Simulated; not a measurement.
# Cu(111) / 5.0 Å / 2 layers Zn(0001) / 5.0 Å / Cu(111): current against voltage, part 2 of 2

Does scattering inside the middle film matter for Cu(111) / 5.0 Å / 2 layers Zn(0001) / 5.0 Å / Cu(111)?

unnamed code; plane-wave DFT, PBE, PAW files; density and current solved under bias between two reservoirs (Landauer), atoms on ideal sites; PAW set soft_1.

So far. Step 2 (With a voltage probe of 25 meV): The biased cycles converged, and the potential of a lead differs from one period to the next by at most 42 meV, within some hundredths of an eV as wanted.

## (3) Coherent transport alone

The probe is taken away, which leaves coherent transport: elastic scattering and the film's resonances stay, the loss of phase and energy in the film goes, and states bound in the film are filled by rule, by the side they lie on.

input.yaml

```yaml
crystal:
  lattice:
    - [2.5561627297, 0.0, 0.0]
    - [-1.2780813649, 2.2137018601, 0.0]
    - [0.0, 0.0, 72.6042117936]
  atoms:
    - { symbol: Cu, position: [0.0, 0.0, 0.0964131395] }
    - { symbol: Cu, position: [0.3333333333, 0.6666666667, 0.1251593799] }
    - { symbol: Cu, position: [0.6666666667, 0.3333333333, 0.1539056204] }
    - { symbol: Cu, position: [0.0, 0.0, 0.1826518608] }
    - { symbol: Cu, position: [0.3333333333, 0.6666666667, 0.2113981013] }
    - { symbol: Cu, position: [0.6666666667, 0.3333333333, 0.2401443417] }
    - { symbol: Cu, position: [0.0, 0.0, 0.2688905821] }
    - { symbol: Cu, position: [0.3333333333, 0.6666666667, 0.2976368226] }
    - { symbol: Cu, position: [0.6666666667, 0.3333333333, 0.326383063] }
    - { symbol: Cu, position: [0.0, 0.0, 0.3551293035] }
    - { symbol: Cu, position: [0.3333333333, 0.6666666667, 0.3838755439] }
    - { symbol: Cu, position: [0.6666666667, 0.3333333333, 0.4126217843] }
    - { symbol: Zn, position: [0.3333333333, 0.6666666667, 0.4814883125] }
    - { symbol: Zn, position: [0.6666666667, 0.3333333333, 0.5185116875] }
    - { symbol: Cu, position: [0.3333333333, 0.6666666667, 0.5873782157] }
    - { symbol: Cu, position: [0.6666666667, 0.3333333333, 0.6161244561] }
    - { symbol: Cu, position: [0.0, 0.0, 0.6448706965] }
    - { symbol: Cu, position: [0.3333333333, 0.6666666667, 0.673616937] }
    - { symbol: Cu, position: [0.6666666667, 0.3333333333, 0.7023631774] }
    - { symbol: Cu, position: [0.0, 0.0, 0.7311094179] }
    - { symbol: Cu, position: [0.3333333333, 0.6666666667, 0.7598556583] }
    - { symbol: Cu, position: [0.6666666667, 0.3333333333, 0.7886018987] }
    - { symbol: Cu, position: [0.0, 0.0, 0.8173481392] }
    - { symbol: Cu, position: [0.3333333333, 0.6666666667, 0.8460943796] }
    - { symbol: Cu, position: [0.6666666667, 0.3333333333, 0.8748406201] }
    - { symbol: Cu, position: [0.0, 0.0, 0.9035868605] }
kpoints:
  mp_grid: { grid: [9, 9, 1] }
hamiltonian:
  xc: pbe
  pseudopotentials: { kind: paw, paw: { folder: soft_1 } }
scf:
  occupations: { method: fermi_dirac, width: 0.1 }
  max_iter: 80
output:
  current_voltage:
    leads: [[5, 6], [19, 20]]
    bias: [0.5]
    kmesh: [16, 16]
    de: 0.036
    electrode_ends: [11, 14]
  write_potential: true
  write_density: true
  volumetric_format: npy
```

Run with:

```sh
dft run input.yaml --threads 4 --pin off --max-ram 15360MiB --backend cpu --events-out ev --progress --plain --runs-dir out
```

Numbers of over 12 decimals in the logs are rounded to 6 here.

Log:

```text
[...]
Crystal: 26 atoms, lattice volume = 410.837 Å³
Basis set: ecut = 420 eV, 8205 PW (Γ)
Bands: 288, of which v1, the nominal top of the filled ones, is band 240 counted from 1 (239 counted from 0)
Symmetry: 12 space group operations
[...]
k-points: 12 of 81
[...]
SCF iter   1: F=—  HF=-165662.089803 eV  |F-HF|=—  |Δ(HF+E_count)|=         —  Δρ=2.21e-1  dr2=1.21e2  ethr=3.10e-3  ⟨swp⟩=5.6  Hψ=13530  notcnv=0  defer=112
[...]
SCF iter  14: F=-165640.694640 eV  HF=-165640.694640 eV  |F-HF|=4.39e-8  |Δ(HF+E_count)|=   1.88e-7  Δρ=4.19e-6  dr2=6.22e-8  ethr=2.08e-11  ⟨swp⟩=12.2  Hψ=17247  notcnv=0
SCF 1 converged in 14 iterations: F = -165640.694640 eV  dr2 = 6.22e-8
[...]
bias +0 V, iteration  1: dr2 5.20e-2 eV, mean Fermi level 11.0307 eV
bias +0 V, iteration  2: dr2 7.97e-3 eV, mean Fermi level 11.0306 eV
bias +0 V, iteration  3: dr2 2.09e-3 eV, mean Fermi level 11.0331 eV
bias +0 V, iteration  4: dr2 7.05e-5 eV, mean Fermi level 11.0326 eV
bias +0 V, iteration  5: dr2 2.58e-5 eV, mean Fermi level 11.0328 eV
bias +0 V, iteration  6: dr2 1.45e-6 eV, mean Fermi level 11.0328 eV
bias +0 V, iteration  7: dr2 3.68e-7 eV, mean Fermi level 11.0329 eV
bias +0 V, iteration  8: dr2 7.93e-8 eV, mean Fermi level 11.0329 eV
bias +0.5 V, iteration  1: dr2 8.37e1 eV, mean Fermi level 11.0172 eV
bias +0.5 V, iteration  2: dr2 2.23e1 eV, mean Fermi level 11.0219 eV
bias +0.5 V, iteration  3: dr2 8.90e-1 eV, mean Fermi level 11.0486 eV
bias +0.5 V, iteration  4: dr2 2.38e-2 eV, mean Fermi level 11.0409 eV
bias +0.5 V, iteration  5: dr2 6.81e-4 eV, mean Fermi level 11.0412 eV
bias +0.5 V, iteration  6: dr2 1.22e-4 eV, mean Fermi level 11.0418 eV
bias +0.5 V, iteration  7: dr2 1.92e-5 eV, mean Fermi level 11.0419 eV
bias +0.5 V, iteration  8: dr2 6.24e-6 eV, mean Fermi level 11.0421 eV
bias +0.5 V, iteration  9: dr2 1.85e-6 eV, mean Fermi level 11.0421 eV
bias +0.5 V, iteration 10: dr2 4.96e-7 eV, mean Fermi level 11.0421 eV
bias +0.5 V, iteration 11: dr2 8.75e-8 eV, mean Fermi level 11.0422 eV
transmission: 132 of 1320 steps passed
transmission: 264 of 1320 steps passed
[...]
transmission: 1320 of 1320 steps passed
[...]
SCF converged after 14 iterations
Free energy (F): -165640.694640 eV
[...]
Internal energy: -165640.486116 eV  (E = F + TS)
E sigma→0 (E₀):  -165640.590378 eV
Entropy (-TS):   -0.208525 eV (-8.020 meV/atom)
Fermi energy:    11.028744 eV
[...]
--- Band table (eV; the first three rows and the last of 12) ---
  k-point 0: bands = [... 236 lower, 9.2443, 9.3332, 9.3332, 9.3332, 9.3332, 9.4203, 9.4267, 9.4267, ... 44 higher]
  k-point 1: bands = [... 236 lower, 9.3367, 9.3423, 9.3423, 9.3473, 9.4286, 9.4286, 9.4320, 9.4320, ... 44 higher]
  k-point 2: bands = [... 236 lower, 9.4338, 9.4338, 9.4406, 9.4406, 9.5210, 9.5227, 9.9094, 9.9126, ... 44 higher]
  k-point 11: bands = [... 236 lower, 14.3087, 14.3253, 14.3253, 14.3254, 14.3254, 14.4365, 14.4365, 14.4483, ... 44 higher]
--- Current–voltage curve ---
[...]
electrodes : end at 29.96 and 42.65 Å
  density    : 298 bands, filled at a thermal energy of 1.000e-1 eV; current at 300 K
[...]
+0.5     7.4717e-7           9.5600e-7            7.7111e-7        0.0000e0     +0.487           3.15e-3           42.1   11
  At 0 V the conductance is 2.5674e-6 S, 4.5372e13 S/m².
  At 0.5 V, more electrons lie in bound states, which couple to no lead and are filled by their side, than have moved since 0 V: before a thin film that holds them the field can be low. See output.current_voltage.electrode_ends.
```

It took 2.7 min on 4 threads of Intel Xeon Platinum 8559C (Emerald Rapids), shared host; peak memory 4 GiB; 10 min of CPU time.

This step gave:

```yaml
conductance_at_0_v: 4.54e13 S/m²
conductance_at_0_v_per_cell: 0.03314 G₀
current_at_0p5_v: 7.47e-7 A
voltage_drop_at_0p5_v: 0.4874 V
i_v_at_the_lowest_positive_bias_per_cell: 0.01929 G₀
```

Cell area 5.659 Å². The current through one cell, I by bias:

```
bias (V)  current through one cell, I (μA)
   0.000                                 0
   0.500                             0.747
```

Curves for up to five of the biases; the window between the two Fermi levels is ±V/2. The transmission per spin, zone mean by energy, zero at the mean Fermi level; read off at these points:

```
energy (eV)      0 V    0.5 V
     -0.540        -   0.0130
     -0.504        -  0.00781
     -0.468        -  0.00562
     -0.432        -  0.00464
     -0.396        -  0.00425
     -0.360        -  0.00426
     -0.324        -  0.00470
     -0.288  0.00449  0.00583
     -0.252  0.00487  0.00846
     -0.216  0.00589   0.0150
     -0.180  0.00824   0.0272
     -0.144   0.0140   0.0257
     -0.108   0.0258   0.0220
     -0.072   0.0279   0.0319
     -0.036   0.0229   0.0506
      0.000   0.0303   0.0355
      0.036   0.0499   0.0188
      0.072   0.0411   0.0116
      0.108   0.0222  0.00829
      0.144   0.0132  0.00660
      0.180  0.00933  0.00555
      0.216  0.00743  0.00540
      0.252  0.00652  0.00596
      0.288  0.00626  0.00784
      0.324        -   0.0131
      0.360        -   0.0240
      0.396        -   0.0222
      0.432        -   0.0126
      0.468        -  0.00820
      0.504        -  0.00644
      0.540        -  0.00580
```

Open channels of the leads at 0 V, zone mean against energy, zero at the Fermi level:

```
energy (eV)  channels left  channels right
     -0.288          0.809           0.809
     -0.252          0.809           0.809
     -0.216          0.809           0.809
     -0.180          0.809           0.809
     -0.144          0.809           0.809
     -0.108          0.809           0.809
     -0.072          0.809           0.809
     -0.036          0.809           0.809
      0.000          0.809           0.809
      0.036          0.809           0.809
      0.072          0.809           0.809
      0.108          0.809           0.809
      0.144          0.809           0.809
      0.180          0.809           0.809
      0.216          0.809           0.809
      0.252          0.809           0.809
      0.288          0.809           0.809
```

The Hartree potential energy less that at 0 V, planar mean, 0.5 V by z:

z (Å), Hartree potential energy less that at 0 V, planar mean, 0.5 V (eV) and a bar from the least value:
```
      0.0      0.006 ###############
      2.5      0.121 ######################
      5.0      0.231 ############################
      7.5      0.258 ##############################
     10.0      0.258 ##############################
     12.5      0.256 ##############################
     15.0      0.255 ##############################
     17.5      0.254 ##############################
     20.0      0.252 ##############################
     22.5      0.252 ##############################
     25.0      0.254 ##############################
     27.5      0.252 ##############################
     30.0      0.255 ##############################
     32.5      0.069 ###################
     35.0     -0.078 ##########
     37.5     -0.081 ##########
     40.0     -0.130 #######
     42.5     -0.234 
     45.0     -0.232 
     47.5     -0.234 
     50.0     -0.233 
     52.5     -0.233 
     55.0     -0.236 
     57.5     -0.237 
     60.0     -0.239 
     62.5     -0.239 
     65.0     -0.239 
     67.5     -0.219 #
     70.0     -0.113 ########
```

The conductance at 0 V is 4.5e13 S/m², 7.9 % over the 4.2e13 S/m² of the last finished run.

## (4) Outcome

| Quantity | Value |
| --- | --- |
| conductance at 0 V, with the probe | 4.2e13 S/m² |
| current density at 0.5 V, with the probe | 1.33e13 A/m² |
| voltage drop at 0.5 V, with the probe | 0.487 V |

**Reading.** With the voltage probe the junction passes 1.3e13 A/m² at 0.5 V and has a conductance of 4.2e13 S/m² at 0 V. With 0.031 G0 per surface cell the junction is in the tunnelling regime. 97.4 % of the bias falls between the cuts in the two leads at 0.5 V, the rest at the reservoirs. The conductance at 0 V is 1.6 times I/V at 0.5 V: with the probe the transmission lists the coherent part alone, so this isn't traced here. On every other k-point the current with the probe differs by up to 20 % (at 0.5 V), so the mesh isn't converged. On every other k-point the current without the probe differs by up to 28 % (at 0.5 V), so the mesh isn't converged. With the voltage probe the current at 0.5 V is 1.00 times that of coherent transport alone, a difference no larger than the currents' own change on the half mesh. Zn(0001) is compressed by 4.1 % in plane to fit Cu(111), at its own atomic volume.

[Logs are printed without paths, hosts, clocks, repeated set-up lines and the standing remarks that a program may print on its own settings, such as how far it seeks lower states.]

[Hosts, paths, dates, database ids (printed as entryN), source tags and the programs' standing remarks are cut or masked in the printed files.]
